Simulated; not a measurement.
# Se on Al(100): change of the work function

Wanted: Δφ(θ) for Se/Al(100), starting from the hollow site.

Calculated with an electronic-structure code; plane-wave DFT, PBE-D3(BJ), built-in PAW.

Report form: the programs' logs are mostly left out.

**1. The starting structure**

The cell holds 4 atoms: 4 Al. Its edges and angles: a = 2.864 Å, b = 2.864 Å, c = 24.075 Å, α = 90.0°, β = 90.0°, γ = 90.0°. Vacuum lies along c.

**2. The clean slab**

The bare slab comes first, as the zero from which every change is counted. The two lowest layers are held at bulk places and the upper ones relax. The dipole correction removes the false field that a one-sided slab makes across the periodic vacuum, so each face gets a flat vacuum level of its own.

The input, input.yaml:

```yaml
crystal:
  lattice:
    - [2.8637824638, 0.0, 0.0]
    - [0.0, 2.8637824638, 0.0]
    - [0.0, 0.0, 24.075]
  atoms:
    - { symbol: Al, position: [0.5, 0.5, 0.3738317757] }
    - { symbol: Al, position: [0.0, 0.0, 0.4579439252] }
    - { symbol: Al, position: [0.5, 0.5, 0.5420560748] }
    - { symbol: Al, position: [0.0, 0.0, 0.6261682243] }
kpoints:
  mp_grid: { grid: [10, 10, 1] }
hamiltonian:
  xc: pbe
  dispersion: d3bj
scf:
  occupations: { method: fermi_dirac, width: 0.1 }
  convergence: { dr2_threshold: 1.0e-08 }
efield:
  axis: 3
  dipole_correction: true
  ramp_position: 0.97
  ramp_width: 0.06
relax:
  f_tol: 0.02
  max_steps: 60
  constraints: [{ sites: [0, 1] }]
output:
  write_potential: true
  write_density: true
  volumetric_format: npy
```

Started as:

```bash
> dft run input.yaml --threads 4 --pin off --max-ram 6144MiB --backend cpu --events-out ev --progress --plain --runs-dir out
```

Run time: 8.8 s. Hardware: 4 threads of Arm Neoverse N1, shared host; peak memory 0.38 GiB; 25 s of CPU time.

The steps of the relaxation:

```
step  energy less that of the first step (eV)  largest force component (eV/Å)
   1                                   0.0000                          0.0864
   2                                  -0.0040                          0.0362
   3                                  -0.0050                          0.0065
```

The run keeps the 8 symmetry operations that it works with, so distortions that break them were not tested.

The atoms that moved most (Å):

```
atom     dx     dy     dz  length
 Al4  0.000  0.000  0.072   0.072
 Al3  0.000  0.000  0.046   0.046
```

Final coordinates:

```xyz
4
Lattice="2.8638 0.0000 0.0000 0.0000 2.8638 0.0000 0.0000 0.0000 24.0750" Properties=species:S:1:pos:R:3
Al    1.4319    1.4319    9.0000
Al    0.0000    0.0000   11.0250
Al    1.4319    1.4319   13.0956
Al    0.0000    0.0000   15.1465
```

This step gave:

```
energy at zero smearing   : -2149.9511 eV
work function, upper face : 4.329 eV
dipole along the normal   : 3.45e-4 e·Å
```

Running mean over 2.025 Å of the planar mean; the ramp of the sawtooth is left out. The electron's electrostatic potential energy less the Fermi level by z:

```csv
z (Å),electron's electrostatic potential energy less the Fermi level (eV)
3.0,4.34
3.5,4.34
4.0,4.34
4.5,4.33
5.0,4.33
5.5,4.32
6.0,4.27
6.5,4.10
7.0,3.55
7.5,1.92
8.0,-0.458
8.5,-2.75
9.0,-4.11
9.5,-4.47
10.0,-4.57
10.5,-4.63
11.0,-4.62
11.5,-4.51
12.0,-4.48
12.5,-4.49
13.0,-4.57
13.5,-4.54
14.0,-4.47
14.5,-4.39
15.0,-4.23
15.5,-3.28
16.0,-1.16
16.5,1.26
17.0,3.20
17.5,3.99
18.0,4.23
18.5,4.30
19.0,4.32
19.5,4.33
20.0,4.33
20.5,4.33
21.0,4.33
```

The relaxation took 3 steps and lowered the energy by 0.0050 eV; the largest force on the free atoms ends at 0.0065 eV/Å.

The work function of the upper face is 4.33 eV.

**3. Adsorbate added, k-mesh 4×4×1, coverage 0.111 ML**

System of this step: Se/Al(100). The cell holds 37 atoms: 36 Al and 1 Se. Its edges and angles: a = 8.591 Å, b = 8.591 Å, c = 25.664 Å, α = 90.0°, β = 90.0°, γ = 90.0°. Vacuum lies along c.

The clean slab as it ended is repeated in the plane and the adsorbate is set on one face; the cell's size fixes the coverage, and the k-mesh shrinks with it to keep the sampling density about even. Adsorbate and upper layers relax, since the dipole depends on the height.

The input, input.yaml:

```yaml
crystal:
  lattice:
    - [8.5913473914, 0.0, 0.0]
    - [0.0, 8.5913473914, 0.0]
    - [0.0, 0.0, 25.6640007616]
  atoms:
    - { symbol: Al, position: [0.1666666667, 0.1666666667, 0.3506857751] }
    - { symbol: Al, position: [0.0, 0.0, 0.4295900745] }
    - { symbol: Al, position: [0.1666666667, 0.1666666667, 0.5102724076] }
    - { symbol: Al, position: [0.0, 0.0, 0.5901847195] }
    - { symbol: Al, position: [0.1666666667, 0.5, 0.3506857751] }
    - { symbol: Al, position: [0.0, 0.3333333333, 0.4295900745] }
    - { symbol: Al, position: [0.1666666667, 0.5, 0.5102724076] }
    - { symbol: Al, position: [0.0, 0.3333333333, 0.5901847195] }
[... 25 atom lines left out ...]
    - { symbol: Al, position: [0.6666666667, 0.6666666667, 0.4295900745] }
    - { symbol: Al, position: [0.8333333333, 0.8333333333, 0.5102724076] }
    - { symbol: Al, position: [0.6666666667, 0.6666666667, 0.5901847195] }
    - { symbol: Se, position: [0.1666666667, 0.1666666667, 0.6493142249] }
kpoints:
  mp_grid: { grid: [4, 4, 1] }
hamiltonian:
  xc: pbe
  dispersion: d3bj
scf:
  occupations: { method: fermi_dirac, width: 0.1 }
  convergence: { dr2_threshold: 1.0e-08 }
efield:
  axis: 3
  dipole_correction: true
  ramp_position: 0.97
  ramp_width: 0.06
relax:
  f_tol: 0.02
  max_steps: 60
  constraints:
    - { sites: [0, 1, 4, 5, 8, 9, 12, 13, 16, 17, 20, 21, 24, 25, 28, 29, 32, 33] }
output:
  bader: true
  write_potential: true
  write_density: true
  volumetric_format: npy
```

It took 6.3 min on 4 threads; peak memory 3.6 GiB; 21 min of CPU time.

The steps of the relaxation:

```csv
step,energy less that of the first step (eV),largest force component (eV/Å)
1,0.0000,1.3784
2,-0.3218,0.1593
3,-0.3318,0.0321
4,-0.3320,0.0067
```

Forces are held to the 8 operations that the run works with; a distortion that breaks them can't arise in this run.

The atoms that moved most (Å):

```
atom      dx      dy      dz  length
 Al4  -0.037  -0.037  -0.159   0.168
 Al8  -0.037   0.037  -0.159   0.168
Al16   0.037  -0.037  -0.159   0.168
Al20   0.037   0.037  -0.159   0.168
Al36   0.000   0.000  -0.145   0.145
Al31  -0.016   0.016  -0.131   0.133
Al19   0.016   0.016  -0.131   0.133
Al23   0.016  -0.016  -0.131   0.133
```

The relaxed structure:

```cif
data_structure
_symmetry_space_group_name_H-M 'P 1'
_symmetry_Int_Tables_number 1
_cell_length_a 8.5913
_cell_length_b 8.5913
_cell_length_c 25.6640
_cell_angle_alpha 90.000
_cell_angle_beta 90.000
_cell_angle_gamma 90.000
_cell_volume 1894.29
loop_
_atom_site_label
_atom_site_type_symbol
_atom_site_fract_x
_atom_site_fract_y
_atom_site_fract_z
_atom_site_occupancy
Al1 Al 0.16667 0.16667 0.35069 1
Al2 Al 0.00000 0.00000 0.42959 1
Al3 Al 0.16667 0.16667 0.50626 1
Al4 Al 0.99573 0.99573 0.58398 1
Al5 Al 0.16667 0.50000 0.35069 1
Al6 Al 0.00000 0.33333 0.42959 1
Al7 Al 0.16667 0.49961 0.50775 1
Al8 Al 0.99573 0.33760 0.58398 1
Al9 Al 0.16667 0.83333 0.35069 1
Al10 Al 0.00000 0.66667 0.42959 1
Al11 Al 0.16667 0.83373 0.50775 1
Al12 Al 0.99914 0.66667 0.58557 1
Al13 Al 0.50000 0.16667 0.35069 1
Al14 Al 0.33333 0.00000 0.42959 1
Al15 Al 0.49961 0.16667 0.50775 1
Al16 Al 0.33760 0.99573 0.58398 1
Al17 Al 0.50000 0.50000 0.35069 1
Al18 Al 0.33333 0.33333 0.42959 1
Al19 Al 0.50185 0.50185 0.50516 1
Al20 Al 0.33760 0.33760 0.58398 1
Al21 Al 0.50000 0.83333 0.35069 1
Al22 Al 0.33333 0.66667 0.42959 1
Al23 Al 0.50185 0.83148 0.50516 1
Al24 Al 0.33419 0.66667 0.58557 1
Al25 Al 0.83333 0.16667 0.35069 1
Al26 Al 0.66667 0.00000 0.42959 1
Al27 Al 0.83373 0.16667 0.50775 1
Al28 Al 0.66667 0.99914 0.58557 1
Al29 Al 0.83333 0.50000 0.35069 1
Al30 Al 0.66667 0.33333 0.42959 1
Al31 Al 0.83148 0.50185 0.50516 1
Al32 Al 0.66667 0.33419 0.58557 1
Al33 Al 0.83333 0.83333 0.35069 1
Al34 Al 0.66667 0.66667 0.42959 1
Al35 Al 0.83148 0.83148 0.50516 1
Al36 Al 0.66667 0.66667 0.58453 1
Se37 Se 0.16667 0.16667 0.64820 1
```

Numbers from this step:

| Quantity | Value |
| --- | --- |
| energy at zero smearing | -24821.0458 eV |
| work function, upper face | 4.395 eV |
| work function, lower face | 4.329 eV |
| dipole along the normal | -0.02699 e·Å |
| step between the vacuum levels | 0.06618 eV |

Running mean over 2.025 Å of the planar mean; the ramp of the sawtooth is left out. Electron's electrostatic potential energy less the Fermi level against z:

```csv
z (Å),electron's electrostatic potential energy less the Fermi level (eV)
3.0,4.33
3.5,4.33
4.0,4.33
4.5,4.33
5.0,4.32
5.5,4.31
6.0,4.26
6.5,4.09
7.0,3.53
7.5,1.90
8.0,-0.497
8.5,-2.80
9.0,-4.17
9.5,-4.49
10.0,-4.55
10.5,-4.58
11.0,-4.62
11.5,-4.73
12.0,-4.76
12.5,-4.73
13.0,-4.63
13.5,-4.62
14.0,-4.63
14.5,-4.61
15.0,-4.41
15.5,-3.32
16.0,-1.29
16.5,0.942
17.0,2.67
17.5,3.51
18.0,3.99
18.5,4.28
19.0,4.37
19.5,4.39
20.0,4.39
20.5,4.39
21.0,4.39
21.5,4.40
22.0,4.40
22.5,4.40
```

The relaxation took 4 steps and lowered the energy by 0.33 eV; the largest force on the free atoms ends at 0.0067 eV/Å.

The covered face has 4.40 eV, +0.07 eV against the clean one; the bare back face has moved by -0.01 eV, a measure of how thin the slab is.

**4. Adsorbate added, k-mesh 5×5×1, coverage 0.25 ML**

System of this step: Se/Al(100). The cell holds 17 atoms: 16 Al and 1 Se. Cell: a = 5.728 Å, b = 5.728 Å, c = 25.664 Å, α = 90.0°, β = 90.0°, γ = 90.0°. Vacuum lies along c.

Another coverage, to see how the dipoles act on each other as their distance changes.

The input, input.yaml:

```yaml
crystal:
  lattice:
    - [5.7275649276, 0.0, 0.0]
    - [0.0, 5.7275649276, 0.0]
    - [0.0, 0.0, 25.6640007616]
  atoms:
    - { symbol: Al, position: [0.25, 0.25, 0.3506857751] }
    - { symbol: Al, position: [0.0, 0.0, 0.4295900745] }
    - { symbol: Al, position: [0.25, 0.25, 0.5102724076] }
    - { symbol: Al, position: [0.0, 0.0, 0.5901847195] }
    - { symbol: Al, position: [0.25, 0.75, 0.3506857751] }
    - { symbol: Al, position: [0.0, 0.5, 0.4295900745] }
    - { symbol: Al, position: [0.25, 0.75, 0.5102724076] }
    - { symbol: Al, position: [0.0, 0.5, 0.5901847195] }
    - { symbol: Al, position: [0.75, 0.25, 0.3506857751] }
    - { symbol: Al, position: [0.5, 0.0, 0.4295900745] }
    - { symbol: Al, position: [0.75, 0.25, 0.5102724076] }
    - { symbol: Al, position: [0.5, 0.0, 0.5901847195] }
    - { symbol: Al, position: [0.75, 0.75, 0.3506857751] }
    - { symbol: Al, position: [0.5, 0.5, 0.4295900745] }
    - { symbol: Al, position: [0.75, 0.75, 0.5102724076] }
    - { symbol: Al, position: [0.5, 0.5, 0.5901847195] }
    - { symbol: Se, position: [0.25, 0.25, 0.6493142249] }
kpoints:
  mp_grid: { grid: [5, 5, 1] }
hamiltonian:
  xc: pbe
  dispersion: d3bj
scf:
  occupations: { method: fermi_dirac, width: 0.1 }
  convergence: { dr2_threshold: 1.0e-08 }
efield:
  axis: 3
  dipole_correction: true
  ramp_position: 0.97
  ramp_width: 0.06
relax:
  f_tol: 0.02
  max_steps: 60
  constraints: [{ sites: [0, 1, 4, 5, 8, 9, 12, 13] }]
output:
  bader: true
  dos: { projected: true, e_range: [-8, 4] }
  write_potential: true
  write_density: true
  volumetric_format: npy
  elf: true
```

Elapsed: 2.2 min, on 4 threads; peak memory 1.2 GiB.

Relaxation path:

| step | energy less that of the first step (eV) | largest force component (eV/Å) |
| --- | --- | --- |
| 1 | 0.0000 | 1.2467 |
| 2 | -0.2004 | 0.1191 |
| 3 | -0.2024 | 0.0543 |
| 4 | -0.2034 | 0.0017 |

The run keeps the 8 symmetry operations that it works with, so distortions that break them were not tested.

The atoms that moved most (Å):

```csv
atom,dx,dy,dz,length
Al15,0.000,0.000,-0.125,0.125
Al16,0.056,0.056,-0.001,0.079
Al12,0.056,-0.056,-0.001,0.079
Al8,-0.056,0.056,-0.001,0.079
Al4,-0.056,-0.056,-0.001,0.079
Al11,0.000,0.000,0.078,0.078
Al7,0.000,0.000,0.078,0.078
Se17,0.000,0.000,0.078,0.078
```

The relaxed structure:

```
Al Se
1.0
     5.72756    0.00000    0.00000
     0.00000    5.72756    0.00000
     0.00000    0.00000   25.66400
Al Se
16 1
Direct
  0.25000 0.25000 0.35069
  0.00000 0.00000 0.42959
  0.25000 0.25000 0.51097
  0.99022 0.99022 0.59016
  0.25000 0.75000 0.35069
  0.00000 0.50000 0.42959
  0.25000 0.75000 0.51330
  0.99022 0.50978 0.59016
  0.75000 0.25000 0.35069
  0.50000 0.00000 0.42959
  0.75000 0.25000 0.51330
  0.50978 0.99022 0.59016
  0.75000 0.75000 0.35069
  0.50000 0.50000 0.42959
  0.75000 0.75000 0.50542
  0.50978 0.50978 0.59016
  0.25000 0.25000 0.65233
```

This step gave:

```yaml
energy_at_zero_smearing: -14070.8967 eV
work_function_upper_face: 4.431 eV
work_function_lower_face: 4.333 eV
dipole_along_the_normal: -0.01767 e·Å
step_between_the_vacuum_levels: 0.09744 eV
```

The density of states has structure finer than the step of the table below, so its rows give means over 0.25 eV, whole bins alone (the curve runs from -8 to 1.98 eV). Peaks (eV: height): -4.330: 15.6, -3.640: 31.9, -1.650: 17.0, -1.320: 21.5, 0.330: 27.4, 1.440: 20.5, 1.890: 29.9.

Table of density of states by energy, zero at the Fermi level; means over each step:

energy (eV), density of states (states/eV a cell) and a bar from the least value:
```
    -7.75        3.8 ###
    -7.50        4.2 ####
    -7.25        3.1 
    -7.00        4.5 #####
    -6.75        4.1 ####
    -6.50        4.4 #####
    -6.25        6.7 ##############
    -6.00        5.8 ##########
    -5.75        4.2 ####
    -5.50        3.1 
    -5.25        5.8 ##########
    -5.00        6.0 ###########
    -4.75        4.8 ######
    -4.50        5.2 ########
    -4.25        8.8 ######################
    -4.00        5.2 ########
    -3.75        8.6 #####################
    -3.50        8.0 ###################
    -3.25        4.8 #######
    -3.00        5.4 #########
    -2.75        7.8 ##################
    -2.50        4.5 #####
    -2.25        6.5 #############
    -2.00        7.1 ################
    -1.75        9.9 ##########################
    -1.50        7.6 #################
    -1.25        6.9 ###############
    -1.00        5.5 #########
    -0.75        9.7 #########################
    -0.50        6.9 ###############
    -0.25        7.3 ################
     0.00        5.0 #######
     0.25        9.3 ########################
     0.50        6.3 ############
     0.75        7.6 #################
     1.00        6.6 ##############
     1.25        4.1 ####
     1.50       10.9 ##############################
     1.75       10.0 ##########################
```

Projected DOS per atom over height of the atomic layer and energy from the Fermi level. Layers: Al4 Al4 Al4 Al4 Se from below.

Values in states/eV, 22 rows by 5 columns, each cell a mean:
```
0.68 0.49 0.48 0.65 0.35
0.45 0.30 0.25 0.44 0.32
0.46 0.41 0.42 0.43 0.30
0.46 0.50 0.49 0.40 0.30
0.49 0.26 0.33 0.39 0.31
0.58 0.36 0.33 0.52 0.38
0.52 0.32 0.33 0.43 0.35
0.46 0.36 0.39 0.33 0.55
0.50 0.49 0.46 0.37 0.60
0.40 0.31 0.33 0.33 0.57
0.47 0.36 0.39 0.35 0.81
0.32 0.30 0.30 0.25 0.63
0.40 0.40 0.37 0.37 1.35
0.33 0.31 0.37 0.34 1.20
0.25 0.26 0.28 0.28 0.87
0.32 0.33 0.27 0.45 1.10
0.17 0.22 0.20 0.21 0.42
0.25 0.39 0.38 0.32 0.38
0.25 0.30 0.30 0.29 0.28
0.19 0.26 0.25 0.21 0.16
0.13 0.22 0.22 0.15 0.08
0.18 0.24 0.24 0.20 0.10
```
Columns: height of the atomic layer (Å) from 9 to 16.7 (not evenly spaced); rows upwards: energy from the Fermi level (eV) from -7.96 to 1.95.

Valence density in the ca plane at fractional y = 0.250, with atoms of Al and Se within 0.2 Å of it. It is the smooth field of the valence electrons, not physical close to the nuclei.

Ten steps, logarithmic in the rise over the least value, from '0' (0 e/Å³) to '9' (24 e/Å³), each cell a mean:
```
00111111111111111111100000000000000000000000
01111111111111111111000000000000000000000000
01000111000111001110000000000000000000000000
01000111000110000110000000000000000000000000
01000111000111001110000000000000000000000000
01111111111111111111000000000000000000000000
00111111111111111111100000000000000000000000
00111111111111111111111111000000000000000000
00111111111111111111111222110000000000000000
01101111001111011110112465310000000000000000
01000111000110000100113799521000000000000000
01000111000110000100113799521000000000000000
01101111001111011110112465310000000000000000
00111111111111111111111222110000000000000000
00111111111111111111111111000000000000000000
```
Columns run along c (16.0 Å, from fractional 0.31 to 0.93 of the cell), rows up along a (5.7 Å). Atoms in or near the plane, at fractional coordinates: Al at (0.35, 0.25), Al at (0.51, 0.25), Al at (0.35, 0.75), Al at (0.51, 0.75), Se at (0.65, 0.25).

ELF in the ca plane at fractional y = 0.250, with atoms of Al and Se within 0.2 Å of it. It is the smooth field of the valence electrons, not physical close to the nuclei.

Values, 8 rows by 16 columns, each cell a mean:
```
0.76 0.64 0.57 0.53 0.56 0.56 0.62 0.42 0.22 0.16 0.07 0.01 0.00 0.00 0.00 0.00
0.64 0.21 0.43 0.29 0.42 0.13 0.41 0.30 0.13 0.02 0.00 0.00 0.00 0.00 0.00 0.00
0.70 0.27 0.47 0.34 0.47 0.20 0.48 0.33 0.14 0.03 0.01 0.00 0.00 0.00 0.00 0.00
0.74 0.70 0.59 0.59 0.56 0.62 0.63 0.43 0.31 0.29 0.15 0.03 0.00 0.00 0.00 0.00
0.74 0.65 0.57 0.52 0.58 0.56 0.58 0.38 0.67 0.74 0.53 0.11 0.01 0.00 0.00 0.00
0.59 0.21 0.42 0.28 0.43 0.14 0.37 0.33 0.56 0.66 0.73 0.20 0.01 0.00 0.00 0.00
0.65 0.27 0.46 0.33 0.49 0.21 0.44 0.34 0.63 0.73 0.70 0.18 0.01 0.00 0.00 0.00
0.72 0.70 0.59 0.58 0.58 0.61 0.60 0.40 0.60 0.67 0.43 0.08 0.01 0.00 0.00 0.00
```
Columns run along c (16.0 Å, from fractional 0.31 to 0.93 of the cell), rows up along a (5.7 Å). Atoms in or near the plane, at fractional coordinates: Al at (0.35, 0.25), Al at (0.51, 0.25), Al at (0.35, 0.75), Al at (0.51, 0.75), Se at (0.65, 0.25).

Electrostatic potential energy in the ca plane at fractional y = 0.250, with atoms of Al and Se within 0.2 Å of it. With pseudopotentials it is smooth inside the atoms' cores, unlike the true potential.

Ten even steps from '0' (-18 eV) to '9' (4 eV), each cell a mean:
```
98666788778887667887778899999999999999999999
85201478888863003688888999999999999999999999
62021058888740220378899999999999999999999999
61253048898730451278999999999999999999999999
72021058888740220378899999999999999999999999
85211478888863113688888999999999999999999999
98666788778887667887778899999999999999999999
98777888777887777887778888899999999999999999
87434678778875335788777423689999999999999999
73000268888740001578873000169999999999999999
61143058888720430378861143048999999999999999
61143058888720430378861143048999999999999999
73000268888750001588873000069999999999999999
87534678778875336788777423689999999999999999
98777888777887778887778888999999999999999999
```
Columns run along c (16.0 Å, from fractional 0.31 to 0.93 of the cell; values clipped at the 3rd and 97th percentile), rows up along a (5.7 Å). Atoms in or near the plane, at fractional coordinates: Al at (0.35, 0.25), Al at (0.51, 0.25), Al at (0.35, 0.75), Al at (0.51, 0.75), Se at (0.65, 0.25).

The relaxation took 4 steps and lowered the energy by 0.20 eV; the largest force on the free atoms ends at 0.0017 eV/Å.

By hand: a sheet of dipoles makes a step −p/(ε₀A) in the electron's potential. With e/ε₀ = 180.95 V·Å, p = -0.01767 e·Å and A = 32.80 Å², that is −180.95 × (-0.01767) / 32.80 = +0.097 eV, and the two vacuum levels of the run differ by +0.097 eV.

The covered face has 4.43 eV, +0.10 eV against the clean one; the bare back face has moved by -0.00 eV, a measure of how thin the slab is.

(Continued in part 2 of 3.)

[Logs are printed without paths, hosts, clocks, repeated set-up lines and the standing remarks that a program may print on its own settings, such as how far it seeks lower states.]

[Hosts, paths, dates, database ids (printed as entryN), source tags and the programs' standing remarks are cut or masked in the printed files.]

[Maps of the electrostatic potential energy from the program leave out the sawtooth potential of an applied field or a dipole correction, so their vacuum need not be flat; planar profiles and work functions include it.]

[The density of states shown here was stored with 400 of the rows of the run's finer table, so its peaks can read low, often by over a quarter, or be missed, and its means over a window can be off by a tenth or more.]
